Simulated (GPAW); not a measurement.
**SnO2 (Cassiterite, P4_2/mnm): the O K absorption edge**

What does one-electron theory with a core hole give for the O K edge of SnO2 (Cassiterite, P4_2/mnm)?

Program: GPAW 26.7.0. Level of theory: X-ray absorption from dipole matrix elements to empty bands, plane-wave PAW PBE. Results are calculated unless marked as measured.

### Step 1. Starting point

It takes space group P4_2/mnm (No. 136, tetragonal). Conventional cell: a = 4.738 Å, b = 4.738 Å, c = 3.187 Å, α = 90.00°, β = 90.00°, γ = 90.00°. Nearest to Sn lie 6 O at 2.05 to 2.06 Å. Nearest to O lie 3 Sn at 2.05 to 2.06 Å. Farther neighbours and most contacts between anions are not listed.

Coordinates:

```
Sn O
1.0
     4.73800    0.00000    0.00000
     0.00000    4.73800    0.00000
     0.00000    0.00000    3.18650
Sn O
2 4
Direct
  0.50000 0.50000 0.50000
  0.00000 0.00000 0.00000
  0.80710 0.19290 0.50000
  0.69290 0.69290 0.00000
  0.19290 0.80710 0.50000
  0.30710 0.30710 0.00000
```

### Step 2. Ground state of the crystal

A plain self-consistent run shows whether there is a gap, which decides the set-up of the core-hole run.

Input file scf.py:

```python
import numpy as np
from ase import Atoms
from ase.parallel import parprint, paropen
from gpaw import GPAW, PW, FermiDirac, Mixer, MixerDif, setup_paths
from gpaw.test import gen
setup_paths.insert(0, '.')
gen('O', name='nch1s', xcname='PBE', corehole=(1, 0, 0), write_xml=True)
from gpaw.mpi import world
world.barrier()

atoms = Atoms('Sn2O4',
    cell=[[4.738, 0, 0],
     [0, 4.738, 0],
     [0, 0, 3.1865]],
    scaled_positions=[[0.5, 0.5, 0.5],
     [0, 0, 0],
     [0.8071, 0.1929, 0.5],
     [0.6929, 0.6929, 0],
     [0.1929, 0.8071, 0.5],
     [0.3071, 0.3071, 0]],
    pbc=True)
atoms.calc = calc = GPAW(legacy_gpaw=True, mode=PW(500, force_complex_dtype=True), xc='PBE', setups={2: 'nch1s'},
    kpts={'size': (5, 5, 8), 'gamma': True}, occupations=FermiDirac(0.05),
    charge=0, mixer=Mixer(0.1, 5, 50), maxiter=150,
    convergence={'density': 0.0001, 'eigenstates': 1e-6}, txt='scf.txt')
energy = atoms.get_potential_energy() + calc.get_reference_energy()
ef = calc.get_fermi_level()
out = dict(energy=energy, fermi=ef, forces=atoms.get_forces().tolist())
parprint(f'all-electron energy {energy:.4f} eV, Fermi level {ef:.4f} eV')
ev = np.array([[calc.get_eigenvalues(k, s) for k in range(len(calc.get_ibz_k_points()))] for s in range(calc.get_number_of_spins())])
out['homo'], out['lumo'], out['counts'] = ev[ev < ef].max(), ev[ev > ef].min(), sorted(set((ev < ef).sum((0, 2)).tolist()))
out['filled'] = (ev[:, 0] < ef).sum(1).tolist()
import json
with paropen('out.json', 'w') as f:
    json.dump(out, f)
```

The run is started by

```console
$ OMP_NUM_THREADS=1 mpirun -n 2 gpaw python scf.py
```

Numbers of over 12 decimals in the logs are rounded to 6 here.

Output:

```text
Input parameters:
  convergence: {density: 0.0001,
                eigenstates: 1e-06}
  kpts: {gamma: True,
         size: (5, 5, 8)}
  maxiter: 150
  mixer: {backend: pulay,
          beta: 0.1,
          method: separate,
          nmaxold: 5,
          weight: 50}
  mode: {ecut: 500.0,
         force_complex_dtype: True,
         name: pw}
  occupations: {fixmagmom: False,
                name: fermi-dirac,
                width: 0.05}
  setups: {2: nch1s}
  xc: PBE

Initialize ...

[... PAW data sets ...]

Reference energy: -344184.795933  # eV

Spin-paired calculation

[... convergence settings ...]
Symmetries present (total): 4
  [... symmetry matrices ...]

200 k-points: 5 x 5 x 8 Monkhorst-Pack grid + [0.000000,0.000000,1/16]
45 k-points in the irreducible part of the Brillouin zone
       k-points in crystal coordinates                weights
   0:     0.00000000    0.00000000    0.00000000          1/200
   1:     0.00000000    0.00000000    0.12500000          2/200
   2:     0.00000000    0.00000000    0.25000000          2/200
   3:     0.00000000    0.00000000    0.37500000          2/200
   4:     0.00000000    0.00000000    0.50000000          1/200
   5:     0.20000000   -0.20000000    0.00000000          2/200
   6:     0.20000000   -0.20000000    0.12500000          4/200
   7:     0.20000000   -0.20000000    0.25000000          4/200
   8:     0.20000000   -0.20000000    0.37500000          4/200
   9:     0.20000000   -0.20000000    0.50000000          2/200
          ...
  44:     0.40000000    0.40000000    0.50000000          2/200

Wave functions: Plane wave expansion
  Cutoff energy: 500.000 eV
  Number of coefficients (min, max): 1794, 1843
  Pulay-stress correction: 0.000000 eV/Ang^3 (de/decut=0.000000)
  Using FFTW library
  Wavefunction extrapolation:
    Improved wavefunction reuse through dual PAW basis

Occupation numbers: Fermi-Dirac:
  width: 0.0500  # eV

Eigensolver
   Davidson(niter=2)

Densities:
  Coarse grid: 25*25*18 grid
  Fine grid: 50*50*36 grid
  Total Charge: 0.000000

Density mixing:
  Method: separate
  Backend: pulay
  Linear mixing parameter: 0.1
  old densities: 5
  Width of damping distribution: 1.1
  Damping of long wavelength oscillations: 50

[... Hamiltonian set-up ...]
Number of atoms: 6
Number of atomic orbitals: 34
Number of bands in calculation: 34
Number of valence electrons: 52
Bands to converge: occupied

... initialized

Initializing position-dependent things.

Density initialized from atomic densities
Creating initial wave functions:
  34 bands from LCAO basis set

Positions:
   0 Sn     2.369000    2.369000    1.593250    ( 0.0000,  0.0000,  0.0000)
   1 Sn     0.000000    0.000000    0.000000    ( 0.0000,  0.0000,  0.0000)
   2 O      3.824040    0.913960    1.593250    ( 0.0000,  0.0000,  0.0000)
   3 O      3.282960    3.282960    0.000000    ( 0.0000,  0.0000,  0.0000)
   4 O      0.913960    3.824040    1.593250    ( 0.0000,  0.0000,  0.0000)
   5 O      1.455040    1.455040    0.000000    ( 0.0000,  0.0000,  0.0000)

Unit cell:
           periodic     x           y           z      points  spacing
  1. axis:    yes    4.738000    0.000000    0.000000    25     0.1895
  2. axis:    yes    0.000000    4.738000    0.000000    25     0.1895
  3. axis:    yes    0.000000    0.000000    3.186500    18     0.1770

  Lengths:   4.738000   4.738000   3.186500
  Angles:   90.000000  90.000000  90.000000

Effective grid spacing dv^(1/3) = 0.1853

iter:   1   -42.523722
iter:   2   -39.807566   -0.72  -0.90
iter:   3   -37.056128   -0.45  -1.01
iter:   4   -37.209578   -1.38  -1.40
iter:   5   -37.046564   -2.20  -1.71
iter:   6   -37.047851   -3.75  -2.64
iter:   7   -37.048224c  -4.38  -2.68
iter:   8   -37.047066c  -4.03  -2.81
iter:   9   -37.047029c  -5.78  -3.49
iter:  10   -37.047082c  -5.41  -3.70
iter:  11   -37.047016c  -5.42  -3.45
iter:  12   -37.047015c  -7.04c -4.23c

Converged after 12 iterations.

Dipole moment: (0.000000, -0.000000, -0.000000) |e|*Ang

Energy contributions relative to reference atoms: (reference = -344184.795933)

Kinetic:        +70.717188
Potential:      -59.361907
External:        +0.000000
XC:             -47.895652
Entropy (-ST):   -0.000000
Local:           -0.506644
SIC:             +0.000000
--------------------------
Free energy:    -37.047015
Extrapolated:   -37.047015

Showing only first 2 kpts
 Kpt  Band  Eigenvalues  Occupancy
  0    24      5.30492    2.00000
  0    25      6.07938    2.00000
  0    26      7.36277    0.00001
  0    27     12.27087    0.00000

  1    24      5.35290    2.00000
  1    25      5.95269    2.00000
  1    26      8.32625    0.00000
  1    27     12.59197    0.00000

Fermi level: 6.72820

Gap: 1.283 eV
Transition (v -> c):
  (s=0, k=0, n=25, [0.00, 0.00, 0.00]) -> (s=0, k=0, n=26, [0.00, 0.00, 0.00])
No difference between direct/indirect transitions

Forces in eV/Ang:
  0 Sn    0.00000   -0.00000    0.00000
  1 Sn   -0.00000    0.00000    0.00000
  2 O    -0.18928    0.18928    0.00000
  3 O     0.11823    0.11823    0.00000
  4 O     0.18928   -0.18928    0.00000
  5 O    -0.11823   -0.11823    0.00000
Scalar-relativistic atomic PBE calculation for O (Oxygen, Z=8)
Core hole in 1s state (1s occupation: 2.0)
300 radial gridpoints.
|------------------------------------------------|
|------------------------------------------------|
[... the atom generator's iteration count ...]

Energy contributions:
-------------------------
Kinetic:      +74.889487
XC:            -8.275248
Potential:   -141.614183
-------------------------
Total:        -74.999944

state      eigenvalue         ekin         rmax
-----------------------------------------------
1s^2.0 :   -18.913699    29.145489        0.129
2s^2.0 :    -0.880545     3.220963        0.871
2p^4.0 :    -0.331818     2.539146        0.819
-----------------------------------------------
(units: Bohr and Hartree)

Generating PAW setup
Kinetic energy of the core from tauc = 58.337696
Cutoffs:
rc(s)=1.300
rc(p)=1.130
rc(d)=1.170
rc(vbar)=1.300
rc(comp)=1.260
rc(nct)=1.300

Kinetic energy of the core states: 58.290978
Charge: 0.0
Core electrons: 2.0
Valence electrons: 6.0
Pseudo-core charge: 0.000736
Shape function alpha=6.299
Pseudo-electron charge 5.680117
state    eigenvalue         norm
--------------------------------
2s(2) :    -0.880545     1.081993
*s    :     0.119455
2p(4) :    -0.331818     0.878848
*p    :     0.668182
*d    :     0.000000
--------------------------------

Diagonalizing with gridspacing h=0.050

state   all-electron     PAW
-------------------------------
2s:      -0.880545    -0.881653
2p:      -0.331818    -0.335594
*d:                    0.049820
*f:                    0.077145
-------------------------------
all-electron energy -344221.8429 eV, Fermi level 6.7282 eV
```

The job ended after 21 s (2 MPI ranks of Arm Neoverse V2, shared host; peak memory 0.22 GiB).

The mesh shows a gap of 1.28 eV, so the hole is first treated in a charged cell, without the excited electron.

### Step 3. Spectrum without a core hole, O atom 3

Without a hole the spectrum is the empty density of states of the right symmetry on the absorber, weighted by matrix elements. It needs only the small cell and serves as the baseline. The data set with a hole of occupation 0 only carries the core orbital.

The absorber has 3 Sn at 2.05 Å (distorted trigonal planar, site symmetry m2m).

Input file xas.py:

```python
import numpy as np
from ase import Atoms
from ase.parallel import parprint, paropen
from gpaw import GPAW, PW, FermiDirac, Mixer, MixerDif, setup_paths
from gpaw.test import gen
setup_paths.insert(0, '.')
gen('O', name='nch1s', xcname='PBE', corehole=(1, 0, 0), write_xml=True)
from gpaw.mpi import world
world.barrier()

atoms = Atoms('Sn2O4',
    cell=[[4.738, 0, 0],
     [0, 4.738, 0],
     [0, 0, 3.1865]],
    scaled_positions=[[0.5, 0.5, 0.5],
     [0, 0, 0],
     [0.8071, 0.1929, 0.5],
     [0.6929, 0.6929, 0],
     [0.1929, 0.8071, 0.5],
     [0.3071, 0.3071, 0]],
    pbc=True)
atoms.calc = calc = GPAW(legacy_gpaw=True, mode=PW(500, force_complex_dtype=True), xc='PBE', setups={2: 'nch1s'},
    kpts={'size': (5, 5, 8), 'gamma': True}, occupations=FermiDirac(0.02),
    charge=0, mixer=Mixer(0.1, 5, 50), maxiter=150,
    convergence={'density': 0.0001, 'eigenstates': 1e-6}, txt='scf.txt')
energy = atoms.get_potential_energy() + calc.get_reference_energy()
ef = calc.get_fermi_level()
out = dict(energy=energy, fermi=ef, forces=atoms.get_forces().tolist())
parprint(f'all-electron energy {energy:.4f} eV, Fermi level {ef:.4f} eV')
ev = np.array([[calc.get_eigenvalues(k, s) for k in range(len(calc.get_ibz_k_points()))] for s in range(calc.get_number_of_spins())])
out['homo'], out['lumo'], out['counts'] = ev[ev < ef].max(), ev[ev > ef].min(), sorted(set((ev < ef).sum((0, 2)).tolist()))
out['filled'] = (ev[:, 0] < ef).sum(1).tolist()

from ase.units import Ha
from gpaw.xas import dipole_matrix_elements
nb = int(calc.get_number_of_electrons() / 2) + 46
top, nb = nb, nb + 8 + nb // 12
nscf = calc.fixed_density(kpts={'size': (4, 4, 6), 'gamma': True}, nbands=nb,
    convergence={'bands': top, 'eigenstates': 1e-5}, maxiter=60, txt='nscf.txt')
cell = atoms.cell.array
ops = [cell.T @ U.T @ np.linalg.inv(cell.T) for U in nscf.wfs.kd.symmetry.op_scc]
filled = [26]  # bands filled in the ground state, by spin
E = np.arange(-25, 34, 0.1)
fwhm = np.interp(E, [4, 25], [0.9, 3.5])
Y, X, zero, highest = 0, 0, 1e9, 1e9
for spin in range(nscf.get_number_of_spins()):
    wfs = nscf.wfs
    A = dipole_matrix_elements(wfs.setups[2])
    eps = np.zeros((wfs.kd.nibzkpts, nb))
    d = np.zeros((3, A.shape[1], wfs.kd.nibzkpts, nb), complex)
    for kpt in wfs.kpt_u:
        if kpt.s == spin and 2 in kpt.P_ani:
            eps[kpt.k] = kpt.eps_n * Ha
            d[:, :, kpt.k] = (kpt.weight * wfs.nspins / 2) ** 0.5 * np.inner(A, kpt.P_ani[2])
    world.sum(eps)
    world.sum(d)
    T = np.einsum('amkn,bmkn->abkn', d, d.conj()).real
    T = sum(np.einsum('ai,ijkn,bj->abkn', R, T, R) for R in ops) / len(ops)
    empty = np.ones_like(eps, bool) & (np.arange(nb) >= filled[spin])
    zero, highest = min(zero, eps[empty].min()), min(highest, eps[:, top - 1].min())
    lines = [(eps, T, empty)] if spin == 0 else lines + [(eps, T, empty)]
for eps, T, empty in lines:
    f = np.einsum('aakn->akn', T).reshape(3, -1)
    x = eps.ravel() - zero
    w = np.interp(x, E, fwhm) / 2.35482
    g = np.exp(-0.5 * ((E[:, None] - x) / w) ** 2) / (w * (2 * np.pi) ** 0.5)
    Y = Y + (f * empty.ravel()) @ g.T
    X = X + (f * ~empty.ravel()) @ g.T
out.update(E=E.round(2).tolist(), xas=Y.tolist(), xes=X.tolist(), zero=zero, valid=highest - zero, nk=len(eps), nb=nb)
for i in range(0, len(E), 10):
    parprint(f'{E[i]:7.2f}', *(f'{v:10.3e}' for v in Y[:, i]))
import json
with paropen('out.json', 'w') as f:
    json.dump(out, f)
```

The run is started by

```console
$ OMP_NUM_THREADS=1 mpirun -n 2 gpaw python xas.py
```

Output:

```text
Input parameters:
  convergence: {density: 0.0001,
                eigenstates: 1e-06}
  kpts: {gamma: True,
         size: (5, 5, 8)}
  maxiter: 150
  mixer: {backend: pulay,
          beta: 0.1,
          method: separate,
          nmaxold: 5,
          weight: 50}
  mode: {ecut: 500.0,
         force_complex_dtype: True,
         name: pw}
  occupations: {fixmagmom: False,
                name: fermi-dirac,
[...]
*p    :     0.668182
*d    :     0.000000
--------------------------------

Diagonalizing with gridspacing h=0.050

state   all-electron     PAW
-------------------------------
2s:      -0.880545    -0.881653
2p:      -0.331818    -0.335594
*d:                    0.049820
*f:                    0.077145
-------------------------------
all-electron energy -344221.8429 eV, Fermi level 6.8908 eV
[...]
32.00  8.973e-05  8.973e-05  9.689e-05
  33.00  9.625e-05  9.625e-05  9.414e-05
[key lines of the parts left out:]
Converged after 12 iterations.
Dipole moment: (0.000000, -0.000000, -0.000000) |e|*Ang
Free energy:    -37.047015
Fermi level: 6.89082
```

Wall time 45 s (2 MPI ranks); peak memory 0.29 GiB; 91 s of CPU time.

The O K spectrum, O atom 3, no core hole (energy from the lowest empty level; intensity scaled to a mean of 1 over the first 20 eV; polarised curves are means over the symmetry-equivalent atoms):

```tsv
E (eV)	isotropic	ε ⊥ c	ε ∥ c
-2.00	0.00	0.00	0.00
-1.25	0.00	0.00	0.00
-0.50	0.00	0.00	0.00
0.25	0.00	0.00	0.00
1.00	0.06	0.07	0.04
1.75	0.18	0.17	0.19
2.50	0.32	0.30	0.36
3.25	0.76	0.76	0.76
4.00	1.80	1.30	2.81
4.75	1.53	1.10	2.39
5.50	1.08	0.82	1.60
6.25	0.73	0.57	1.05
7.00	0.96	0.74	1.39
7.75	1.10	0.83	1.65
8.50	1.37	0.96	2.17
9.25	1.93	1.60	2.60
10.00	2.62	2.66	2.54
10.75	3.00	3.48	2.05
11.50	2.60	3.07	1.66
12.25	1.50	1.71	1.09
13.00	0.75	0.82	0.63
13.75	0.49	0.54	0.38
14.50	0.39	0.45	0.28
15.25	0.38	0.42	0.30
16.00	0.40	0.42	0.38
16.75	0.46	0.47	0.45
17.50	0.53	0.56	0.47
18.25	0.57	0.63	0.46
19.00	0.58	0.65	0.45
19.75	0.57	0.64	0.45
20.50	0.57	0.62	0.46
21.25	0.58	0.63	0.47
22.00	0.61	0.66	0.50
22.75	0.65	0.70	0.56
23.50	0.68	0.70	0.66
24.25	0.71	0.67	0.79
25.00	0.74	0.65	0.93
25.75	0.78	0.64	1.05
26.50	0.81	0.65	1.12
27.25	0.80	0.65	1.11
28.00	0.78	0.65	1.05
28.75	0.76	0.65	0.98
29.50	0.79	0.70	0.95
30.25	0.87	0.81	1.00
31.00	1.00	0.95	1.10
31.75	1.13	1.09	1.20
```

Main maxima below 24 eV (height): 4.0 eV (1.80) and 10.8 eV (3.01). A K edge sees empty p states on the absorber.

The same matrix elements for filled bands give the O K emission of O atom 3 (ground-state approximation; energy from the lowest empty level, largest value 1):

```tsv
E (eV)	emission
-24.00	0.00
-23.25	0.00
-22.50	0.00
-21.75	0.01
-21.00	0.00
-20.25	0.00
-19.50	0.00
-18.75	0.00
-18.00	0.00
-17.25	0.00
-16.50	0.00
-15.75	0.00
-15.00	0.00
-14.25	0.00
-13.50	0.00
-12.75	0.00
-12.00	0.00
-11.25	0.00
-10.50	0.00
-9.75	0.01
-9.00	0.08
-8.25	0.10
-7.50	0.09
-6.75	0.11
-6.00	0.23
-5.25	0.36
-4.50	0.33
-3.75	0.39
-3.00	0.66
-2.25	0.98
-1.50	0.29
-0.75	0.01
0.00	0.00
0.75	0.00
1.50	0.00
2.25	0.00
3.00	0.00
```

Emission maxima: -2.4 eV (1.00).

### Step 4. Reference energy of the supercell

The photon energy needs a difference of total energies, so the cell and mesh of the coming hole run are first run without a hole.

scf.py, as its differences from that of step 2:

```diff
@@ -10,15 +10,21 @@
 
-atoms = Atoms('Sn2O4',
-    cell=[[4.738, 0, 0],
-     [0, 4.738, 0],
-     [0, 0, 3.1865]],
-    scaled_positions=[[0.5, 0.5, 0.5],
+atoms = Atoms('Sn4O8',
+    cell=[[4.738, 0, 3.1865],
+     [0, 4.738, 3.1865],
+     [0, -4.738, 3.1865]],
+    scaled_positions=[[0.5, 0.25, 0.75],
+     [0.5, 0.75, 0.25],
      [0, 0, 0],
-     [0.8071, 0.1929, 0.5],
-     [0.6929, 0.6929, 0],
-     [0.1929, 0.8071, 0.5],
-     [0.3071, 0.3071, 0]],
+     [0, 0.5, 0.5],
+     [0.8071, 0.9429, 0.75],
+     [0.8071, 0.4429, 0.25],
+     [0.6929, 0, 0.3071],
+     [0.6929, 0.5, 0.8071],
+     [0.1929, 0.5571, 0.75],
+     [0.1929, 0.0571, 0.25],
+     [0.3071, 0, 0.6929],
+     [0.3071, 0.5, 0.1929]],
     pbc=True)
-atoms.calc = calc = GPAW(legacy_gpaw=True, mode=PW(500, force_complex_dtype=True), xc='PBE', setups={2: 'nch1s'},
-    kpts={'size': (5, 5, 8), 'gamma': True}, occupations=FermiDirac(0.05),
+atoms.calc = calc = GPAW(legacy_gpaw=True, mode=PW(500, force_complex_dtype=True), xc='PBE', setups={4: 'nch1s'},
+    kpts={'size': (3, 3, 3), 'gamma': True}, occupations=FermiDirac(0.02),
     charge=0, mixer=Mixer(0.1, 5, 50), maxiter=150,
```

The run is started by

```console
$ OMP_NUM_THREADS=1 mpirun -n 2 gpaw python scf.py
```

Output:

```text
Input parameters:
  convergence: {density: 0.0001,
                eigenstates: 1e-06}
  kpts: {gamma: True,
         size: (3, 3, 3)}
  maxiter: 150
  mixer: {backend: pulay,
          beta: 0.1,
          method: separate,
          nmaxold: 5,
          weight: 50}
  mode: {ecut: 500.0,
         force_complex_dtype: True,
         name: pw}
  occupations: {fixmagmom: False,
                name: fermi-dirac,
[...]
2s(2) :    -0.880545     1.081993
*s    :     0.119455
2p(4) :    -0.331818     0.878848
*p    :     0.668182
*d    :     0.000000
--------------------------------

Diagonalizing with gridspacing h=0.050

state   all-electron     PAW
-------------------------------
2s:      -0.880545    -0.881653
2p:      -0.331818    -0.335594
*d:                    0.049820
*f:                    0.077145
-------------------------------
all-electron energy -688443.6753 eV, Fermi level 6.8907 eV
[key lines of the parts left out:]
Converged after 17 iterations.
Dipole moment: (0.000000, 0.000000, 0.000000) |e|*Ang
Free energy:    -74.083508
Fermi level: 6.89067
```

Wall time 36 s (2 MPI ranks); peak memory 0.27 GiB; 71 s of CPU time.

Reference energy: -688443.675 eV with the cores included.

[end of part 1 of 3]

[Banner, clock and machine lines of the logs are left out without a mark of their own.]

[Logs are printed without paths, hosts, clocks, repeated set-up lines and the standing remarks that a program may print on its own settings, such as how far it seeks lower states.]

[Hosts, paths, dates, database ids (printed as entryN), source tags and the programs' standing remarks are cut or masked in the printed files.]

[Lists of maxima count a maximum above −3 eV only where it reaches 4 % of the highest in the window and stands out from its surroundings by 2 % of it (1.5 % where it reaches 55 %); shoulders and weaker maxima are passed over, and of the rest the first, up to two pre-edge ones and the few strongest are named.]
